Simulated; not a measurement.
# GaP/AlP: band offsets and transmission through a thin layer

Aim: the band alignment of GaP/AlP and what a thin layer of the second crystal passes. The lead is GaP zinc blende(001) and the layer set into it AlP zinc blende(001), on a common net of side 3.896 Å (+0.0 % and +0.0 % against typed lattice constants near PBE's). Layer spacings come from each crystal relaxed along the normal on that net, and the joins take bond lengths estimated from both crystals. The first steps treat the bulk crystals alone.

Program: an electronic-structure code. Level of theory: PBE DFT, plane waves, PAW files, in the first sound run; inputs show where later runs differ. Results are calculated unless marked as measured.

**1. The structure**

The structure is cubic, space group F-43m (No. 216). Conventional cell: a = 5.510 Å, b = 5.510 Å, c = 5.510 Å, α = 90.00°, β = 90.00°, γ = 90.00°. Ga has 4 P at 2.39 Å nearest. Nearest to P lie 4 Ga at 2.39 Å. Farther neighbours are not listed.

**2. Relaxing along the normal, crystal GaP zinc blende(001)**

The crystal is held to the common net and relaxed along the normal.

Contents of input.yaml:

```yaml
crystal:
  lattice:
    - [3.8961583643, 0.0, 0.0]
    - [0.0, 3.8961583643, 0.0]
    - [0.0, 0.0, 5.51]
  atoms:
    - { symbol: Ga, position: [0.0, 0.0, 0.0] }
    - { symbol: P, position: [0.5, 0.0, 0.25] }
    - { symbol: Ga, position: [0.5, 0.5, 0.5] }
    - { symbol: P, position: [0.0, 0.5, 0.75] }
kpoints:
  mp_grid: { grid: [6, 6, 4] }
scf:
  occupations: { method: fixed }
  max_iter: 120
hamiltonian:
  xc: pbe
output: {}
relax:
  f_tol: 0.01
  max_steps: 40
  cell: { fix: [a, b, angles] }
```

The run is started by

```
dft run input.yaml --threads 8 --pin off --max-ram 20480MiB --backend cpu --events-out ev --progress --plain --runs-dir out
```

Numbers of over 12 decimals in the logs are rounded to 6 here.

The program printed:

```text
Engine: dft, aarch64-unknown-linux-gnu
Pseudopotentials: kind: paw
Pseudopotential: Ga, paw, valence charge 13, recommended cutoff 420 eV (normal), Ga.paw
Pseudopotential: P, paw, valence charge 5, recommended cutoff 420 eV (normal), P.paw
Functional definition: PBE
  parameter kappa = 0.804
  parameter beta = 0.066725
  exchange = pbe_x(kappa = kappa, mu = beta*pi^2/3)
  correlation = pbe_c(beta = beta)
Crystal: 4 atoms, lattice volume = 83.642 Å³
Basis set: ecut = 420 eV, 1659 PW (Γ), exchange–correlation on 54×54×80 points (8 copies of the dense FFT grid, shifted against one another)
Bands: 22, of which v1, the nominal top of the filled ones, is band 18 counted from 1 (17 counted from 0)
Symmetry: 16 space group operations
Space group: F-43m (ITA 216), of the structure as read, at distance tolerance 4.4e-5 Å
k-points: 30 of 144 (time reversal used)
Non-local potential: Ga, projectors of the file, l = 0: 2, l = 1: 2, l = 2: 3, l = 3: 1
Non-local potential: P, projectors of the file, l = 0: 2, l = 1: 2, l = 2: 2
PAW form: soft (Blöchl's): semilocal exchange-correlation on the pseudo side does not see the compensation charge
PAW one-centre angular grid: Ga, 590 points (default); XC on 64 Gauss nodes
PAW one-centre angular grid: P, 110 points (default); XC on 64 Gauss nodes
Initial density: superposition of atomic densities (neutral atoms: chi_scale 0, normalization atom), corrected by the library's trained network
Initial wavefunctions: pseudopotential atomic-orbital guess
Functional: x = pbe(κ = 0.804, μ = 0.219515), c = pbe(β = 0.066725)
SCF iter   1: F=—  HF=-9079.111113 eV  |F-HF|=—  |Δ(HF+E_count)|=         —  Δρ=1.43e-3  dr2=2.67e-3  ethr=1.77e-3  ⟨swp⟩=5.1  Hψ=2766  notcnv=0  defer=51
preconditioner: auto → Resta (q_TF=auto, 2.371 Å⁻¹)  ε∞=4.1  [insulator: Δε(μ)=1.558 eV  Ē_g=13.810 eV  n_scr=20 (ndim 8)  ℏωp=24.4 eV  f_vac=0.018  ε∞_Penn≈4.1]
SCF iter   2: F=—  HF=-9079.108309 eV  |F-HF|=—  |Δ(HF+E_count)|=   2.80e-3  Δρ=1.00e-3  dr2=8.44e-4  ethr=7.42e-6  ⟨swp⟩=2.8  Hψ=1552  notcnv=0  defer=60
SCF iter   3: F=—  HF=-9079.108226 eV  |F-HF|=—  |Δ(HF+E_count)|=   8.29e-5  Δρ=4.11e-4  dr2=2.48e-4  ethr=2.34e-6  ⟨swp⟩=2.0  Hψ=1268  notcnv=0  defer=60
SCF iter   4: F=—  HF=-9079.108324 eV  |F-HF|=—  |Δ(HF+E_count)|=   9.81e-5  Δρ=1.96e-4  dr2=2.85e-5  ethr=6.88e-7  ⟨swp⟩=2.0  Hψ=949  notcnv=0  defer=57
SCF iter   5: F=—  HF=-9079.108342 eV  |F-HF|=—  |Δ(HF+E_count)|=   1.77e-5  Δρ=4.48e-5  dr2=2.33e-6  ethr=7.93e-8  ⟨swp⟩=2.0  Hψ=1197  notcnv=0  defer=44
SCF iter   6: F=—  HF=-9079.108347 eV  |F-HF|=—  |Δ(HF+E_count)|=   4.59e-6  Δρ=1.52e-5  dr2=1.01e-7  ethr=6.48e-9  ⟨swp⟩=2.0  Hψ=1200  notcnv=0  defer=52
SCF iter   7: F=-9079.108347 eV  HF=-9079.108347 eV  |F-HF|=7.26e-10  |Δ(HF+E_count)|=   1.33e-7  Δρ=1.05e-6  dr2=9.77e-10  ethr=2.78e-10  ⟨swp⟩=4.8  Hψ=2420  notcnv=0
SCF 1 converged in 7 iterations: F = -9079.108347 eV  dr2 = 9.77e-10
  greatest PAW one-centre occupation: 0.994 electrons in one spin orbital (limit 2), on the Ga atom at site 2 (counted from 0), in its partial waves of l = 2
relax step   1: F+E_penalty+E_count = -9079.10834668 eV  Δ(F+E_penalty+E_count) = +0.000e0 eV  max|allowed force component| = 1.960e-16 eV/Å  Δτ_max = 0.0000 Å  P = -0.160 GPa  Ω = 83.642 Å³  fix = [a, b, alpha, beta, gamma]  reactions: a -0.112, b -0.112 GPa  (7 SCF iters, dr2 threshold 1.00e-7 eV, accepted)
Crystal: 4 atoms, lattice volume = 83.498 Å³
Initial density: handed on by an earlier stage of this run
Initial wavefunctions: those handed on with the density
iter 1 solved again at ethr=3.38e-8 eV; its pass at ethr=3.10e-3 eV (dr2=1.22e-5 eV) is discarded
SCF iter   1: F=—  HF=-9079.108520 eV  |F-HF|=—  |Δ(HF+E_count)|=         —  Δρ=1.11e-4  dr2=1.18e-5  ethr=3.38e-8  ⟨swp⟩=3.0  Hψ=3154  notcnv=0  defer=26
automatic band count: iteration 1 solves 21 bands in place of 22: the levels show a gap, and the empty bands left out lie too high to hold charge; the band table lists the bands solved (type scf.n_extra_bands for more)
preconditioner: auto → Resta (q_TF=auto, 2.371 Å⁻¹)  ε∞=4.3  [insulator: Δε(μ)=1.570 eV  Ē_g=13.516 eV  n_scr=20 (ndim 8)  ℏωp=24.4 eV  f_vac=0.011  ε∞_Penn≈4.3]
SCF iter   2: F=—  HF=-9079.108513 eV  |F-HF|=—  |Δ(HF+E_count)|=   7.08e-6  Δρ=6.37e-5  dr2=3.74e-6  ethr=3.28e-8  ⟨swp⟩=1.5  Hψ=699  notcnv=0  defer=26
SCF iter   3: F=—  HF=-9079.108513 eV  |F-HF|=—  |Δ(HF+E_count)|=   1.40e-7  Δρ=1.63e-5  dr2=2.30e-7  ethr=1.04e-8  ⟨swp⟩=2.8  Hψ=1173  notcnv=0  defer=26
SCF iter   4: F=-9079.108513 eV  HF=-9079.108513 eV  |F-HF|=1.92e-8  |Δ(HF+E_count)|=   8.01e-9  Δρ=7.55e-6  dr2=4.87e-8  ethr=4.50e-10  ⟨swp⟩=5.0  Hψ=2498  notcnv=0
SCF 2 converged in 4 iterations: F = -9079.108513 eV  dr2 = 4.87e-8
relax step   2: F+E_penalty+E_count = -9079.10851308 eV  Δ(F+E_penalty+E_count) = -1.664e-4 eV  max|allowed force component| = 8.500e-17 eV/Å  Δτ_max = 0.0000 Å  P = -0.027 GPa  Ω = 83.498 Å³  energy of the carried Pulay correction = +3.439e-5 eV  fix = [a, b, alpha, beta, gamma]  reactions: a -0.022, b -0.022 GPa  (4 SCF iters, dr2 threshold 1.62e-7 eV, accepted)
Initial wavefunctions: pseudopotential atomic-orbital guess (no wavefunctions were taken with the density)
iter 1 solved again at ethr=5.57e-7 eV; its pass at ethr=3.10e-3 eV (dr2=2.00e-4 eV) is discarded
SCF iter   1: F=—  HF=-9079.108480 eV  |F-HF|=—  |Δ(HF+E_count)|=         —  Δρ=6.24e-6  dr2=3.61e-8  ethr=5.57e-7  ⟨swp⟩=3.1  Hψ=4377  notcnv=0  defer=60
eigensolver tolerance schedule: the retry pair's looser diagonalisation over-reported the residual by 5550.86 of it (diagonalisation noise at 349.59 of the residual, at the tolerance the schedule requests for it); recorded, not acted on — ethr = c·dr2/N_el stays at c = 1.0e-1
preconditioner: auto → Resta (q_TF=auto, 2.371 Å⁻¹)  ε∞=4.1  [insulator: Δε(μ)=1.569 eV  Ē_g=13.811 eV  n_scr=20 (ndim 8)  ℏωp=24.4 eV  f_vac=0.011  ε∞_Penn≈4.1]
SCF iter   2: F=—  HF=-9079.108473 eV  |F-HF|=—  |Δ(HF+E_count)|=   6.85e-6  Δρ=3.89e-6  dr2=1.44e-8  ethr=1.00e-10  ⟨swp⟩=3.3  Hψ=1724  notcnv=0  defer=51
SCF iter   3: F=—  HF=-9079.108473 eV  |F-HF|=—  |Δ(HF+E_count)|=   1.55e-8  Δρ=2.23e-6  dr2=5.57e-9  ethr=3.99e-11  ⟨swp⟩=1.9  Hψ=758  notcnv=0  defer=51
SCF iter   4: F=—  HF=-9079.108473 eV  |F-HF|=—  |Δ(HF+E_count)|=   9.76e-9  Δρ=2.65e-7  dr2=3.05e-11  ethr=1.00e-12  ⟨swp⟩=4.4  Hψ=3107  notcnv=0
SCF iter   5: F=-9079.108473 eV  HF=-9079.108473 eV  |F-HF|=1.46e-11  |Δ(HF+E_count)|=  8.37e-11  Δρ=1.20e-7  dr2=8.62e-12  ethr=1.00e-12  ⟨swp⟩=5.0  Hψ=2520  notcnv=0
SCF 3 converged in 5 iterations: F = -9079.108473 eV  dr2 = 8.62e-12
relax step   3: F+E_penalty+E_count = -9079.10847268 eV  Δ(F+E_penalty+E_count) = +4.041e-5 eV  max|allowed force component| = 7.806e-17 eV/Å  Δτ_max = 0.0000 Å  P = -0.028 GPa  Ω = 83.498 Å³  fix = [a, b, alpha, beta, gamma]  reactions: a -0.022, b -0.022 GPa  stress off target by 3.88e-2 GPa on what of the cell is left free  SCF on the basis re-selected at this cell (its energy is not comparable with the rows above)  (5 SCF iters)
basis re-selected at this cell: Δ(F+E_penalty+E_count) = +4.041e-5 eV, ΔP = -0.000 GPa vs the last step (what re-selecting the basis moved, of the pressure what is left beyond the Pulay correction that the steps carried, after the strain that the cell walked since its last selection, with what the two solves' SCF thresholds leave and, on support functions, any second-order correction that the steps lacked; it is no m [...]
SCF converged after 5 iterations
Free energy (F): -9079.108473 eV
Harris-Foulkes:  -9079.108473 eV  (|F-HF|=1.46e-11)
Internal energy: -9079.108473 eV  (E = F + TS)
E sigma→0 (E₀):  -9079.108473 eV
Fermi energy:    6.708826 eV
--- Per-component energies (eV) ---
  E_band       = -127.680339
  E_kinetic    = 370.746473
  E_local      = -4442.169697  (includes V_loc(G=0)·N_el)
  E_nonlocal   = 917.670436
  E_hartree    = 2050.820321
  E_xc         = -260.595882
  E_vxc        = -236.785849  (∫ρ·V_xc dr)
  E_paw        = -5117.144049  (= ΣΔE_a)
  E_vpaw       = -838.781923  (= ΣTr[D̂ρ^β])
  E_aug_tail   = -0.000186  (compensation charges beyond the density's cutoff)
  E_ewald      = -2598.435888
  E_smearing   = -0.000000  (= −TS)
  E_closure    = 0.000000  (closes the sum)
  Σ components = -9079.108473   (vs F -9079.108473, Δ=0.00e0)
--- Forces (eV/Å), atoms counted from 1 ---
  atom   1  Ga     0.00000000    -0.00000000     0.00000000
  atom   2  P     -0.00000000     0.00000000     0.00000000
  atom   3  Ga     0.00000000    -0.00000000    -0.00000000
  atom   4  P     -0.00000000     0.00000000    -0.00000000
  max |Σ_I F_I| component: 2.08e-17 eV/Å
--- Stress (GPa, compression-positive) ---
       -0.022068       0.000000      -0.000000
        0.000000      -0.022068       0.000000
       -0.000000       0.000000      -0.038786
  P = ⅓ Tr σ = -0.0276 GPa (-0.276 kbar)
--- Relaxed structure (2 steps of the walk, 2 accepted, 1 SCFs on fresh bases) ---
  F+E_penalty+E_count = -9079.10847268 eV   max|allowed force component| = 7.806e-17 eV/Å   (the final SCF, on the basis selected at the relaxed cell)
  cell:  # Å, volume = 83.4978 Å³
    - [3.8961583643, 0, 0]
    - [0, 3.8961583643, 0]
    - [0, 0, 5.500498]
  atoms:
    - { symbol: Ga, position: [0, 0, 0] }
    - { symbol: P, position: [0.5, 0, 0.250000] }
    - { symbol: Ga, position: [0.5, 0.5, 0.500000] }
    - { symbol: P, position: [0, 0.5, 0.75] }
```

Elapsed: 1.7 s, on 8 threads of Arm Neoverse V2, shared host; peak memory 0.39 GiB; 11 s of CPU time.

Step by step:

```
step  energy less that of the first step (eV)  largest force component (eV/Å)  pressure (GPa)  volume (Å³)
   1                                   0.0000                          0.0000           -0.16        83.64
   2                                  -0.0002                          0.0000           -0.03        83.50
  3*                                  -0.0001                          0.0000           -0.03        83.50
```

Relaxation steps marked * repeat the geometry before them on a plane-wave basis chosen anew for their cell, so energy and pressure can jump there.

Forces are held to the 16 operations that the run works with; a distortion that breaks them can't arise in this run.

```
     cell as run  before  after  change
           a (Å)   3.896  3.896  -0.0 %
           b (Å)   3.896  3.896  -0.0 %
           c (Å)   5.510  5.500  -0.2 %
volume (Å³/atom)   20.91  20.87  -0.2 %
```

Final coordinates:

```xyz
4
Lattice="3.8962 0.0000 0.0000 0.0000 3.8962 0.0000 0.0000 0.0000 5.5005" Properties=species:S:1:pos:R:3 pbc="T T T"
Ga    0.0000    0.0000    0.0000
P     1.9481    0.0000    1.3751
Ga    1.9481    1.9481    2.7502
P     0.0000    1.9481    4.1254
```

This step gave:

- free energy: -9079.1085 eV
- Fermi energy: 6.709 eV
- pressure: -0.02764 GPa

**3. The bulk crystal and its band edges, crystal GaP zinc blende(001)**

The band edges of this cell are searched, off the mesh as well.

Contents of input.yaml:

```yaml
crystal:
  lattice:
    - [3.8961583643, 0.0, 0.0]
    - [0.0, 3.8961583643, 0.0]
    - [0.0, 0.0, 5.5004980447]
  atoms:
    - { symbol: Ga, position: [0.0, 0.0, 0.0] }
    - { symbol: P, position: [0.5, 0.0, 0.25] }
    - { symbol: Ga, position: [0.5, 0.5, 0.5] }
    - { symbol: P, position: [0.0, 0.5, 0.75] }
kpoints:
  mp_grid: { grid: [6, 6, 6] }
  band_path: { path: [VBM, CBM], npoints: 24 }
scf:
  occupations: { method: fixed }
  max_iter: 120
hamiltonian:
  xc: pbe
output:
  eigenvalues: true
checkpoint:
  write: GaP.run
  compress: false
  write_wavefunctions: false
```

The program printed:

```text
[...]
Crystal: 4 atoms, lattice volume = 83.498 Å³
Basis set: ecut = 420 eV, 1659 PW (Γ)
Bands: 22, of which v1, the nominal top of the filled ones, is band 18 counted from 1 (17 counted from 0)
Symmetry: 16 space group operations
[...]
k-points: 40 of 216 (time reversal used)
[...]
SCF iter   1: F=—  HF=-9079.111736 eV  |F-HF|=—  |Δ(HF+E_count)|=         —  Δρ=1.43e-3  dr2=2.68e-3  ethr=1.77e-3  ⟨swp⟩=5.1  Hψ=3691  notcnv=0  defer=65
[...]
SCF iter   7: F=-9079.108954 eV  HF=-9079.108954 eV  |F-HF|=7.31e-10  |Δ(HF+E_count)|=   1.29e-7  Δρ=1.07e-6  dr2=1.02e-9  ethr=2.78e-10  ⟨swp⟩=7.7  Hψ=3542  notcnv=0
SCF 1 converged in 7 iterations: F = -9079.108954 eV  dr2 = 1.02e-9
[...]
NSCF: frozen V_eff on 40 k-points
[...]
SCF converged after 7 iterations
Free energy (F): -9079.108954 eV
[...]
Internal energy: -9079.108954 eV  (E = F + TS)
E sigma→0 (E₀):  -9079.108954 eV
Fermi energy:    6.708791 eV
[...]
--- Band table (eV; the first three rows and the last of 40) ---
  k-point 0: bands = [... 14 lower, 4.1180, 6.7003, 6.7003, 6.7088, 8.2778, 8.4131, 8.5415, 10.5923]
  k-point 1: bands = [... 14 lower, 4.2312, 5.8094, 6.3912, 6.3912, 8.3359, 8.9192, 9.1105, 10.3001]
  k-point 2: bands = [... 14 lower, 4.5629, 4.5629, 5.7438, 5.7438, 8.4935, 9.4607, 9.6171, 10.3490]
  k-point 39: bands = [... 14 lower, 3.2723, 3.2723, 3.4285, 3.4285, 11.4069, 11.4069, 11.4426, 11.4426]
```

Wall time 3.4 s (8 threads); peak memory 0.39 GiB.

This step gave:

```yaml
free_energy: -9079.1090 eV
gap_on_the_k_mesh: 1.569 eV
gap_on_path: 1.569 eV, by band count; negative where bands overlap
edge_places_on_path: 0, 0 1/A along the path
```

Levels at VBM (eV): -6.61, -2.59, -2.59, -0.01, -0.01, 0.00, 1.57, 1.70, 1.83, 3.88.

The searched edges give 1.57 eV, as on the mesh.

**4. Relaxing along the normal, crystal AlP zinc blende(001)**

System of this step: AlP. It takes space group F-43m (No. 216, cubic). Conventional cell: a = 5.510 Å, b = 5.510 Å, c = 5.510 Å, α = 90.00°, β = 90.00°, γ = 90.00°. Nearest to Al lie 4 P at 2.39 Å. P has 4 Al at 2.39 Å nearest. Farther neighbours are not listed.

The crystal is held to the common net and relaxed along the normal.

Contents of input.yaml:

```yaml
crystal:
  lattice:
    - [3.8961583643, 0.0, 0.0]
    - [0.0, 3.8961583643, 0.0]
    - [0.0, 0.0, 5.51]
  atoms:
    - { symbol: Al, position: [0.0, 0.0, 0.0] }
    - { symbol: P, position: [0.5, 0.0, 0.25] }
    - { symbol: Al, position: [0.5, 0.5, 0.5] }
    - { symbol: P, position: [0.0, 0.5, 0.75] }
kpoints:
  mp_grid: { grid: [6, 6, 4] }
scf:
  occupations: { method: fixed }
  max_iter: 120
hamiltonian:
  xc: pbe
output: {}
relax:
  f_tol: 0.01
  max_steps: 40
  cell: { fix: [a, b, angles] }
```

The program printed:

```text
[...]
Crystal: 4 atoms, lattice volume = 83.642 Å³
Basis set: ecut = 420 eV, 1659 PW (Γ), exchange–correlation on 54×54×80 points (8 copies of the dense FFT grid, shifted against one another)
Bands: 12, of which v1, the nominal top of the filled ones, is band 8 counted from 1 (7 counted from 0)
Symmetry: 16 space group operations
[...]
k-points: 30 of 144 (time reversal used)
[...]
SCF iter   1: F=—  HF=-2588.883422 eV  |F-HF|=—  |Δ(HF+E_count)|=         —  Δρ=1.35e-3  dr2=2.67e-3  ethr=1.77e-3  ⟨swp⟩=5.5  Hψ=2245  notcnv=0  defer=54
[...]
SCF iter   6: F=-2588.882769 eV  HF=-2588.882769 eV  |F-HF|=3.64e-12  |Δ(HF+E_count)|=   2.29e-9  Δρ=1.46e-7  dr2=1.88e-11  ethr=1.02e-11  ⟨swp⟩=1.9  Hψ=1228  notcnv=0
SCF 1 converged in 6 iterations: F = -2588.882769 eV  dr2 = 1.88e-11
[...]
relax step   1: F+E_penalty+E_count = -2588.88276931 eV  Δ(F+E_penalty+E_count) = +0.000e0 eV  max|allowed force component| = 1.362e-16 eV/Å  Δτ_max = 0.0000 Å  P = -0.093 GPa  Ω = 83.642 Å³  fix = [a, b, alpha, beta, gamma]  reactions: a -0.063, b -0.063 GPa  (6 SCF iters, dr2 threshold 1.00e-7 eV, accepted)
Crystal: 4 atoms, lattice volume = 83.554 Å³
[...]
SCF iter   4: F=-2588.882834 eV  HF=-2588.882834 eV  |F-HF|=1.45e-9  |Δ(HF+E_count)|=   9.30e-9  Δρ=2.04e-6  dr2=2.16e-9  ethr=3.73e-10  ⟨swp⟩=5.0  Hψ=1310  notcnv=0
SCF 2 converged in 4 iterations: F = -2588.882834 eV  dr2 = 2.16e-9
relax step   2: F+E_penalty+E_count = -2588.88283398 eV  Δ(F+E_penalty+E_count) = -6.467e-5 eV  max|allowed force component| = 1.362e-16 eV/Å  Δτ_max = 0.0000 Å  P = -0.007 GPa  Ω = 83.554 Å³  energy of the carried Pulay correction = +1.621e-5 eV  fix = [a, b, alpha, beta, gamma]  reactions: a +0.001, b +0.001 GPa  (4 SCF iters, dr2 threshold 5.97e-8 eV, accepted)
[...]
SCF iter   4: F=-2588.882820 eV  HF=-2588.882820 eV  |F-HF|=5.00e-12  |Δ(HF+E_count)|=  2.15e-10  Δρ=8.14e-8  dr2=4.73e-12  ethr=1.00e-12  ⟨swp⟩=5.0  Hψ=1337  notcnv=0
SCF 3 converged in 4 iterations: F = -2588.882820 eV  dr2 = 4.73e-12
relax step   3: F+E_penalty+E_count = -2588.88281995 eV  Δ(F+E_penalty+E_count) = +1.402e-5 eV  max|allowed force component| = 1.457e-16 eV/Å  Δτ_max = 0.0000 Å  P = -0.007 GPa  Ω = 83.554 Å³  fix = [a, b, alpha, beta, gamma]  reactions: a +0.001, b +0.001 GPa  stress off target by 2.34e-2 GPa on what of the cell is left free  SCF on the basis re-selected at this cell (its energy is not comparable with the rows above)  (4 SCF iters)
[...]
SCF converged after 4 iterations
Free energy (F): -2588.882820 eV
[...]
Internal energy: -2588.882820 eV  (E = F + TS)
E sigma→0 (E₀):  -2588.882820 eV
Fermi energy:    4.798716 eV
[...]
--- Stress (GPa, compression-positive) ---
        0.001033       0.000000       0.000000
        0.000000       0.001033       0.000000
        0.000000       0.000000      -0.023422
  P = ⅓ Tr σ = -0.0071 GPa (-0.071 kbar)
--- Relaxed structure (2 steps of the walk, 2 accepted, 1 SCFs on fresh bases) ---
[...]
cell:  # Å, volume = 83.5545 Å³
    - [3.8961583643, 0.0, 0]
    - [0.0, 3.8961583643, 0]
    - [0, 0, 5.504231]
  atoms:
    - { symbol: Al, position: [0, 0, 0] }
    - { symbol: P, position: [0.5, 0, 0.25] }
    - { symbol: Al, position: [0.5, 0.5, 0.5] }
    - { symbol: P, position: [0, 0.5, 0.750000] }
```

Elapsed: 1.1 s, on 8 threads; peak memory 0.41 GiB; 6.7 s of CPU time.

Step by step:

```
step  energy less that of the first step (eV)  largest force component (eV/Å)  pressure (GPa)  volume (Å³)
   1                                   0.0000                          0.0000           -0.09        83.64
   2                                  -0.0001                          0.0000           -0.01        83.55
  3*                                  -0.0001                          0.0000           -0.01        83.55
```

Relaxation steps marked * repeat the geometry before them on a plane-wave basis chosen anew for their cell, so energy and pressure can jump there.

Forces are held to the 16 operations that the run works with; a distortion that breaks them can't arise in this run.

```
     cell as run  before  after  change
           a (Å)   3.896  3.896  -0.0 %
           b (Å)   3.896  3.896  -0.0 %
           c (Å)   5.510  5.504  -0.1 %
volume (Å³/atom)   20.91  20.89  -0.1 %
```

Final coordinates:

```xyz
4
Lattice="3.8962 0.0000 0.0000 0.0000 3.8962 0.0000 0.0000 0.0000 5.5042" Properties=species:S:1:pos:R:3 pbc="T T T"
Al    0.0000    0.0000    0.0000
P     1.9481    0.0000    1.3761
Al    1.9481    1.9481    2.7521
P     0.0000    1.9481    4.1282
```

This step gave:

```
free energy  : -2588.8828 eV
Fermi energy : 4.799 eV
pressure     : -0.007119 GPa
```

[end of part 1 of 6]

[Logs are printed without paths, hosts, clocks, repeated set-up lines and the standing remarks that a program may print on its own settings, such as how far it seeks lower states.]

[Hosts, paths, dates, database ids (printed as entryN), source tags and the programs' standing remarks are cut or masked in the printed files.]
